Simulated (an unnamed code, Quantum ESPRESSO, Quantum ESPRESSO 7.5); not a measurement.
## Zr2COF MXene, 1 layer: capacitance across a vacuum gap

How does the Fermi level of Zr2COF MXene, 1 layer move as charge is added against a counter-electrode?

Main program and level: Quantum ESPRESSO 7.5; plane-wave DFT, LDA, GBRV ultrasoft pseudopotentials (geometry by the unnamed code with PAW datasets; geometry under PBE).

## (1) Set-up

The cell holds 5 atoms: 1 F, 2 Zr, 1 C and 1 O. Its edges and angles: a = 3.289 Å, b = 3.289 Å, c = 20.772 Å, α = 90.0°, β = 90.0°, γ = 120.0°. It derives from Zr2COF. Vacuum lies along c.

This run has no spin polarisation although its electron count is odd. A spin-polarised state was not tried and may lie lower.

## (2) Relaxation with the unnamed code

The geometry comes first, from a plane-wave PAW code, so that the later runs on this slab share one structure.

input.yaml reads:

```yaml
crystal:
  lattice:
    - [3.289, 0.0, 0.0]
    - [-1.6445, 2.848357553, 0.0]
    - [0.0, 0.0, 20.7718145996]
  atoms:
    - { symbol: F, position: [0.3333333333, 0.6666666667, 0.3851372715] }
    - { symbol: Zr, position: [0.6666666667, 0.3333333333, 0.4331633803] }
    - { symbol: C, position: [0.0, 0.0, 0.4956399525] }
    - { symbol: Zr, position: [0.3333333333, 0.6666666667, 0.5581165247] }
    - { symbol: O, position: [0.6666666667, 0.3333333333, 0.6148627285] }
kpoints:
  mp_grid: { grid: [12, 12, 1] }
hamiltonian:
  xc: pbe
scf:
  occupations: { method: fermi_dirac, width: 0.05 }
  convergence: { dr2_threshold: 1.0e-08 }
efield:
  axis: 3
  dipole_correction: true
  ramp_position: 0.97
  ramp_width: 0.04
relax:
  f_tol: 0.01
  cell: { fix: [c, alpha, beta] }
output:
  write_potential: true
  write_density: true
  volumetric_format: npy
```

Command:

```bash
$ dft run input.yaml --threads 4 --pin off --max-ram 8192MiB --backend cpu --events-out ev --progress --plain --runs-dir out
```

Numbers of over 12 decimals in the logs are rounded to 6 here.

The log of the run:

```text
Warning: relax.cell: scf.convergence.dr2_threshold = 1e-8 eV is looser than the 5e-10 eV advised for a relaxation that steers and ends on the stress (1e-10 eV for each atom of the cell: 5). What an SCF threshold leaves in a stress goes as its square root, and in the free energy as the threshold itself, and one threshold admits the most on a small cell: [figures from the program's tests cut] Set scf.convergence.dr2_threshold to 5e-10 eV or tighter. The threshold is an SCF's pass mark: one that does not reach it within its budget of iterations ends unconverged, or closes short of it on a stop that the run arms, and scf.convergence.dr2_threshold's page says what that costs each kind of run
Engine: dft, aarch64-unknown-linux-gnu
Pseudopotentials: kind: paw
Pseudopotential: F, paw, valence charge 7, recommended cutoff 420 eV (normal), F.paw
Pseudopotential: Zr, paw, valence charge 12, recommended cutoff 420 eV (normal), Zr.paw
Pseudopotential: C, paw, valence charge 4, recommended cutoff 420 eV (normal), C.paw
Pseudopotential: O, paw, valence charge 6, recommended cutoff 420 eV (normal), O.paw
Functional definition: PBE
  parameter kappa = 0.804
  parameter beta = 0.066725
  exchange = pbe_x(kappa = kappa, mu = beta*pi^2/3)
  correlation = pbe_c(beta = beta)
Crystal: 5 atoms, lattice volume = 194.596 Å³
Basis set: ecut = 420 eV, 3837 PW (Γ), exchange–correlation on 48×48×288 points (8 copies of the dense FFT grid, shifted against one another)
Bands: 26, of which v1, the nominal top of the filled ones, is band 21 counted from 1 (20 counted from 0)
Symmetry: 6 space group operations
Space group: P3m1 (ITA 156), of the structure as read, at distance tolerance 5.8e-5 Å
k-points: 19 of 144 (time reversal used)
Non-local potential: F, projectors of the file, l = 0: 2, l = 1: 2, l = 2: 1
Non-local potential: Zr, projectors of the file, l = 0: 3, l = 1: 2, l = 2: 2, l = 3: 2
Non-local potential: C, projectors of the file, l = 0: 2, l = 1: 2, l = 2: 1
Non-local potential: O, projectors of the file, l = 0: 2, l = 1: 2, l = 2: 1
PAW form: soft (Blöchl's): semilocal exchange-correlation on the pseudo side does not see the compensation charge
PAW one-centre angular grid: F, 110 points (default); XC on 64 Gauss nodes
PAW one-centre angular grid: Zr, 590 points (default); XC on 64 Gauss nodes
PAW one-centre angular grid: C, 110 points (default); XC on 64 Gauss nodes
PAW one-centre angular grid: O, 110 points (default); XC on 64 Gauss nodes
Initial density: superposition of atomic densities (neutral atoms: chi_scale 0, normalization atom), corrected by the library's trained network
Initial wavefunctions: pseudopotential atomic-orbital guess
Functional: x = pbe(κ = 0.804, μ = 0.219515), c = pbe(β = 0.066725)
SCF iter   1: F=—  HF=-9999.242146 eV  |F-HF|=—  |Δ(HF+E_count)|=         —  Δρ=4.74e-3  dr2=3.36e-1  ethr=1.77e-3  p=-0.215 e·Å  D=-2.00e-1 V/Å  ΔV_dip=4.16 eV  dr2_dipole=1.17e-1  V_vac-E_F(+/−)=6.53/2.38 eV  ⟨swp⟩=7.3  Hψ=2540  notcnv=0
efield: sawtooth ramp at fractional position 0.9700 (set: `efield.ramp_position`, or a place that a band, a saddle search or an elastic batch's reference lends), width 0.0400; the density the first Hamiltonian is built on has a dipole p = -0.215 e·Å; the dipole correction subtracts the counter field D = -2.00e-1 V/Å, which shifts the + side's vacuum level by +4.16 eV against the − side's; the planar-averaged density in the ramp window peaks in size at 2.6e-5 e/Å³
preconditioner: auto → LDOS  [metal: Δε(μ)=0.031 eV  Ē_g=8.956 eV  σ=0.050 eV  W_gap=0.15  n_scr=12 (ndim 8)  ℏωp=12.8 eV  f_vac=0.648  D(μ)=2.11/eV (n_scr^D=8)  β→1.0]
SCF iter   2: F=—  HF=-9999.211449 eV  |F-HF|=—  |Δ(HF+E_count)|=   3.07e-2  Δρ=2.44e-3  dr2=3.36e-2  ethr=8.20e-4  p=-0.278 e·Å  D=-2.58e-1 V/Å  ΔV_dip=5.36 eV  dr2_dipole=7.64e-3  V_vac-E_F(+/−)=6.99/1.63 eV  ⟨swp⟩=2.5  Hψ=749  notcnv=0  defer=10
SCF iter   3: F=—  HF=-9999.210127 eV  |F-HF|=—  |Δ(HF+E_count)|=   1.32e-3  Δρ=1.38e-3  dr2=5.81e-3  ethr=8.20e-5  p=-0.283 e·Å  D=-2.63e-1 V/Å  ΔV_dip=5.47 eV  dr2_dipole=1.11e-3  V_vac-E_F(+/−)=7.06/1.59 eV  ⟨swp⟩=2.6  Hψ=929  notcnv=0  defer=10
SCF iter   4: F=—  HF=-9999.209196 eV  |F-HF|=—  |Δ(HF+E_count)|=   9.31e-4  Δρ=3.66e-4  dr2=3.39e-4  ethr=1.42e-5  p=-0.289 e·Å  D=-2.68e-1 V/Å  ΔV_dip=5.58 eV  dr2_dipole=9.36e-7  V_vac-E_F(+/−)=7.10/1.53 eV  ⟨swp⟩=2.1  Hψ=911  notcnv=0  defer=10
SCF iter   5: F=—  HF=-9999.209165 eV  |F-HF|=—  |Δ(HF+E_count)|=   3.07e-5  Δρ=1.00e-4  dr2=2.34e-5  ethr=8.26e-7  p=-0.287 e·Å  D=-2.67e-1 V/Å  ΔV_dip=5.55 eV  dr2_dipole=1.34e-7  V_vac-E_F(+/−)=7.11/1.55 eV  ⟨swp⟩=3.0  Hψ=1051  notcnv=0  defer=10
SCF iter   6: F=—  HF=-9999.209186 eV  |F-HF|=—  |Δ(HF+E_count)|=   2.05e-5  Δρ=3.58e-5  dr2=4.24e-6  ethr=5.70e-8  p=-0.287 e·Å  D=-2.67e-1 V/Å  ΔV_dip=5.54 eV  dr2_dipole=3.72e-8  V_vac-E_F(+/−)=7.11/1.57 eV  ⟨swp⟩=2.3  Hψ=802  notcnv=0  defer=10
SCF iter   7: F=—  HF=-9999.209160 eV  |F-HF|=—  |Δ(HF+E_count)|=   2.60e-5  Δρ=1.14e-5  dr2=3.72e-7  ethr=1.04e-8  p=-0.287 e·Å  D=-2.67e-1 V/Å  ΔV_dip=5.54 eV  dr2_dipole=5.29e-9  V_vac-E_F(+/−)=7.11/1.57 eV  ⟨swp⟩=2.0  Hψ=723  notcnv=0  defer=10
SCF iter   8: F=—  HF=-9999.209160 eV  |F-HF|=—  |Δ(HF+E_count)|=   3.23e-7  Δρ=3.64e-6  dr2=4.31e-8  ethr=9.07e-10  p=-0.287 e·Å  D=-2.67e-1 V/Å  ΔV_dip=5.54 eV  dr2_dipole=9.91e-13  V_vac-E_F(+/−)=7.11/1.57 eV  ⟨swp⟩=2.9  Hψ=953  notcnv=0  defer=10
SCF iter   9: F=-9999.209160 eV  HF=-9999.209160 eV  |F-HF|=6.57e-9  |Δ(HF+E_count)|=   6.10e-8  Δρ=9.80e-7  dr2=1.84e-9  ethr=2.44e-11  p=-0.287 e·Å  D=-2.67e-1 V/Å  ΔV_dip=5.54 eV  dr2_dipole=2.58e-11  V_vac-E_F(+/−)=7.11/1.57 eV  ⟨swp⟩=10.9  Hψ=3816  notcnv=0
SCF 1 converged in 9 iterations: F = -9999.209160 eV  dr2 = 1.84e-9
  greatest PAW one-centre occupation: 0.996 electrons in one spin orbital (limit 2), on the Zr atom at site 1 (counted from 0), in its partial waves of l = 0
relax step   1: F+E_penalty+E_count = -9999.20915992 eV  Δ(F+E_penalty+E_count) = +0.000e0 eV  max|allowed force component| = 4.123e0 eV/Å  Δτ_max = 0.0000 Å  P = +1.797 GPa  Ω = 194.596 Å³  fix = [c, alpha, beta]  reactions: c +1.748 GPa  (9 SCF iters, accepted)
Crystal: 5 atoms, lattice volume = 195.809 Å³
Basis set: ecut = 420 eV, 3873 PW (Γ), exchange–correlation on 48×48×288 points (8 copies of the dense FFT grid, shifted against one another)
Initial density: handed on by an earlier stage of this run
Initial wavefunctions: those handed on with the density
[...]
SCF 3 converged in 8 iterations: F = -10000.141282 eV  dr2 = 2.05e-9
relax step   3: F+E_penalty+E_count = -10000.14128203 eV  Δ(F+E_penalty+E_count) = -5.924e-2 eV  max|allowed force component| = 7.890e-2 eV/Å  Δτ_max = 0.0404 Å  P = +0.211 GPa  Ω = 194.764 Å³  energy of the carried Pulay correction = -1.526e-4 eV  fix = [c, alpha, beta]  reactions: c +0.305 GPa  (8 SCF iters, accepted)
[...]
relax step   4: F+E_penalty+E_count = -10000.14120480 eV  Δ(F+E_penalty+E_count) = +7.723e-5 eV  max|allowed force component| = 1.112e-1 eV/Å  Δτ_max = 0.0205 Å  P = +0.001 GPa  Ω = 194.178 Å³  energy of the carried Pulay correction = +3.785e-4 eV  fix = [c, alpha, beta]  (7 SCF iters, rejected (line search))
[...]
relax step   5: F+E_penalty+E_count = -10000.14189555 eV  Δ(F+E_penalty+E_count) = -6.135e-4 eV  max|allowed force component| = 1.183e-2 eV/Å  Δτ_max = 0.0074 Å  P = -0.002 GPa  Ω = 194.955 Å³  energy of the carried Pulay correction = -3.251e-4 eV  fix = [c, alpha, beta]  reactions: c -0.008 GPa  (7 SCF iters, accepted)
[...]
relax step   6: F+E_penalty+E_count = -10000.14193042 eV  Δ(F+E_penalty+E_count) = -3.487e-5 eV  max|allowed force component| = 6.943e-3 eV/Å  Δτ_max = 0.0014 Å  P = -0.006 GPa  Ω = 194.922 Å³  energy of the carried Pulay correction = -2.952e-4 eV  fix = [c, alpha, beta]  reactions: c -0.018 GPa  (6 SCF iters, accepted)
Initial wavefunctions: pseudopotential atomic-orbital guess (no wavefunctions were taken with the density)
iter 1 solved again at ethr=2.82e-7 eV; its pass at ethr=3.10e-3 eV (dr2=1.16e-4 eV) is discarded
SCF iter   1: F=—  HF=-10000.142083 eV  |F-HF|=—  |Δ(HF+E_count)|=         —  Δρ=1.26e-5  dr2=1.34e-8  ethr=2.82e-7  p=-0.079 e·Å  D=-7.35e-2 V/Å  ΔV_dip=1.53 eV  dr2_dipole=6.95e-10  V_vac-E_F(+/−)=5.16/3.64 eV  ⟨swp⟩=4.3  Hψ=4080  notcnv=0
efield: sawtooth ramp at fractional position 0.9700 (set: `efield.ramp_position`, or a place that a band, a saddle search or an elastic batch's reference lends), width 0.0400; the density the first Hamiltonian is built on has a dipole p = -0.079 e·Å; the dipole correction subtracts the counter field D = -7.35e-2 V/Å, which shifts the + side's vacuum level by +1.53 eV against the − side's; the planar-averaged density in the ramp window peaks in size at 2.4e-6 e/Å³
eigensolver tolerance schedule: the retry pair's looser diagonalisation over-reported the residual by 8643.27 of it (diagonalisation noise at 3.69 of the residual, at the tolerance the schedule requests for it); recorded, not acted on — ethr = c·dr2/N_el stays at c = 1.0e-1
preconditioner: auto → LDOS  [metal: Δε(μ)=0.083 eV  Ē_g=8.927 eV  σ=0.050 eV  W_gap=0.36  n_scr=12 (ndim 8)  ℏωp=12.8 eV  f_vac=0.644  D(μ)=2.17/eV (n_scr^D=8)  β→1.0]
SCF iter   2: F=—  HF=-10000.142126 eV  |F-HF|=—  |Δ(HF+E_count)|=   4.34e-5  Δρ=1.19e-6  dr2=1.95e-9  ethr=2.44e-11  p=-0.079 e·Å  D=-7.35e-2 V/Å  ΔV_dip=1.53 eV  dr2_dipole=9.64e-12  V_vac-E_F(+/−)=5.16/3.64 eV  ⟨swp⟩=12.3  Hψ=4780  notcnv=0
SCF iter   3: F=-10000.142126 eV  HF=-10000.142126 eV  |F-HF|=7.13e-8  |Δ(HF+E_count)|=   7.02e-8  Δρ=4.47e-7  dr2=2.83e-10  ethr=4.76e-12  p=-0.079 e·Å  D=-7.35e-2 V/Å  ΔV_dip=1.53 eV  dr2_dipole=3.00e-12  V_vac-E_F(+/−)=5.16/3.64 eV  ⟨swp⟩=6.7  Hψ=3308  notcnv=0
SCF 7 converged in 3 iterations: F = -10000.142126 eV  dr2 = 2.83e-10
relax step   7: F+E_penalty+E_count = -10000.14212622 eV  Δ(F+E_penalty+E_count) = -1.958e-4 eV  max|allowed force component| = 7.005e-3 eV/Å  Δτ_max = 0.0000 Å  P = +0.003 GPa  Ω = 194.922 Å³  fix = [c, alpha, beta]  reactions: c -0.004 GPa  stress off target by 6.66e-3 GPa on what of the cell is left free  SCF on the basis re-selected at this cell (its energy is not comparable with the rows above)  (3 SCF iters)
basis re-selected at this cell: Δ(F+E_penalty+E_count) = -1.958e-4 eV, ΔP = +0.009 GPa vs the last step (what re-selecting the basis moved, of the pressure what is left beyond the Pulay correction that the steps carried, after the strain that the cell walked since its last selection, with what the two solves' SCF thresholds leave and, on support functions, any second-order correction that the steps lacked; it is no m [...]
WARN: The output density's exchange-correlation potential varies sharply where the density is thin. Do not read a vacuum level from v_tot or v_xc, or from such a field of the output density. On a cell that repeats whose density bears no net charge and no dipole along the vacuum's axis use v_es (v_loc + v_h of the components); under efield.dipole_correction with no amplitude use v_es + v_field, which holds any externa [...]
SCF converged after 3 iterations
Free energy (F): -10000.142126 eV
Harris-Foulkes:  -10000.142126 eV  (|F-HF|=7.13e-8)
Internal energy: -10000.125016 eV  (E = F + TS)
E sigma→0 (E₀):  -10000.133571 eV
Entropy (-TS):   -0.017110 eV (-3.422 meV/atom)
Fermi energy:    1.518812 eV
Dipole field:    D = -0.073485 V/Å  (p = -0.079159 e·Å, saw-weighted, corrected)
Work function:   Φ+ = 5.1638 eV   Φ− = 3.6374 eV
Levels:          The Fermi level and band energies are counted from a zero that moves with the ramp; work functions are not
--- Per-component energies (eV) ---
  E_band       = -668.880928
  E_kinetic    = 1139.389694
  E_local      = -29773.239156  (includes V_loc(G=0)·N_el)
  E_nonlocal   = 303.404487
  E_hartree    = 14284.558713
  E_xc         = -527.948055
  E_vxc        = -641.724674  (∫ρ·V_xc dr)
  E_paw        = -6363.647345  (= ΣΔE_a)
  E_vpaw       = -266.195335  (= ΣTr[D̂ρ^β])
  E_aug_tail   = 0.004540  (compensation charges beyond the density's cutoff)
  E_efield     = 0.002908  (sawtooth field / dipole correction)
  E_vefield    = 0.362752  (∫n·V_field dr)
  E_ewald      = 10937.349197
  E_smearing   = -0.017110  (= −TS)
  E_closure    = -0.000000  (closes the sum)
  Σ components = -10000.142126   (vs F -10000.142126, Δ=0.00e0)
--- Forces (eV/Å), atoms counted from 1 ---
  atom   1  F      0.00000000     0.00000000     0.00550130
  atom   2  Zr     0.00000000     0.00000000    -0.00411917
  atom   3  C      0.00000000     0.00000000    -0.00637977
  atom   4  Zr     0.00000000    -0.00000000     0.00700422
  atom   5  O      0.00000000    -0.00000000    -0.00201102
  max |Σ_I F_I| component: 4.44e-6 eV/Å
--- Stress (GPa, compression-positive) ---
        0.006663       0.000000      -0.000000
        0.000000       0.006663       0.000000
        0.000000      -0.000000      -0.003558
  P = ⅓ Tr σ = 0.0033 GPa (0.033 kbar)
--- Band table (eV; the first three rows and the last of 19) ---
  k-point 0: bands = [... 17 lower, -1.5974, -0.6317, -0.6317, 2.2351, 2.2351, 2.4878, 3.5562, 4.0238, ... 1 higher]
  k-point 1: bands = [... 17 lower, -1.5344, -0.8699, -0.6936, 1.9930, 2.3365, 2.6061, 3.4988, 4.1283, ... 1 higher]
  k-point 2: bands = [... 17 lower, -1.6645, -1.1753, -0.8292, 1.6009, 2.6543, 2.6555, 3.6303, 4.3608, ... 1 higher]
  k-point 18: bands = [... 17 lower, -2.0905, -1.7776, -1.5767, 2.3128, 3.0915, 3.3846, 4.3878, 4.4225, ... 1 higher]
--- Relaxed structure (6 steps of the walk, 5 accepted, 1 SCFs on fresh bases) ---
  F+E_penalty+E_count = -10000.14212622 eV   max|allowed force component| = 7.005e-3 eV/Å   (the final SCF, on the basis selected at the relaxed cell)
  cell:  # Å, volume = 194.9219 Å³
    - [3.291757, 2.0406606651532119e-19, 0]
    - [-1.645879, 2.850745, 0]
    - [0, 0, 20.7718145996]
  atoms:
    - { symbol: F, position: [0.333333, 0.666667, 0.374125] }
    - { symbol: Zr, position: [0.666667, 0.333333, 0.437739] }
    - { symbol: C, position: [0, 0, 0.497024] }
    - { symbol: Zr, position: [0.333333, 0.666667, 0.565968] }
    - { symbol: O, position: [0.666667, 0.333333, 0.612064] }
```

Run time: 14 s. Hardware: 4 threads of Arm Neoverse V2, shared host; peak memory 0.52 GiB.

Relaxation path:

| step | energy less that of the first step (eV) | largest force component (eV/Å) | pressure (GPa) | volume (Å³) |
| --- | --- | --- | --- | --- |
| 1 | 0.0000 | 4.1231 | 1.80 | 194.60 |
| 2 | -0.8729 | 1.4899 | 0.38 | 195.81 |
| 3 | -0.9321 | 0.0789 | 0.21 | 194.76 |
| 4 | -0.9320 | 0.1112 | 0.00 | 194.18 |
| 5 | -0.9327 | 0.0118 | 0.00 | 194.95 |
| 6 | -0.9328 | 0.0069 | -0.01 | 194.92 |
| 7* | -0.9330 | 0.0070 | 0.00 | 194.92 |

Relaxation steps marked * repeat the geometry before them on a plane-wave basis chosen anew for their cell, so energy and pressure can jump there. Relaxation step 4 was tried and not accepted.

| cell as run | before | after | change |
| --- | --- | --- | --- |
| a (Å) | 3.289 | 3.292 | +0.1 % |
| b (Å) | 3.289 | 3.292 | +0.1 % |

The atoms that moved most (Å, along periodic axes as changes of fractional coordinates times the final cell, across vacuum about the mean position):

| atom | dx | dy | dz | length |
| --- | --- | --- | --- | --- |
| F1 | 0.000 | 0.000 | -0.229 | 0.229 |
| Zr4 | 0.000 | 0.000 | 0.163 | 0.163 |
| Zr2 | 0.000 | 0.000 | 0.095 | 0.095 |
| O5 | 0.000 | 0.000 | -0.058 | 0.058 |
| C3 | 0.000 | 0.000 | 0.029 | 0.029 |

Final coordinates:

```xyz
5
Lattice="3.2918 0.0000 0.0000 -1.6459 2.8507 0.0000 0.0000 0.0000 20.7718" Properties=species:S:1:pos:R:3
F     0.0000    1.9005    7.7713
Zr    1.6459    0.9502    9.0926
C     0.0000    0.0000   10.3241
Zr    0.0000    1.9005   11.7562
O     1.6459    0.9502   12.7137
```

Numbers from this step:

```
free energy                     : -10000.1421 eV
energy at zero smearing         : -10000.1336 eV
smearing term TS                : 0.01711 eV
Fermi energy                    : 1.519 eV
symmetry operations             : 6
work function of the upper face : 5.164 eV
work function of the lower face : 3.637 eV
dipole along the normal         : -0.07916 e·Å
```

[end of part 1 of 5]

[Logs are printed without paths, hosts, clocks, repeated set-up lines and the standing remarks that a program may print on its own settings, such as how far it seeks lower states.]

[Hosts, paths, dates, database ids (printed as entryN), source tags and the programs' standing remarks are cut or masked in the printed files.]

[Maps of the electrostatic potential energy from the unnamed code leave out the sawtooth potential of an applied field or a dipole correction, so their vacuum need not be flat; planar profiles and work functions include it.]
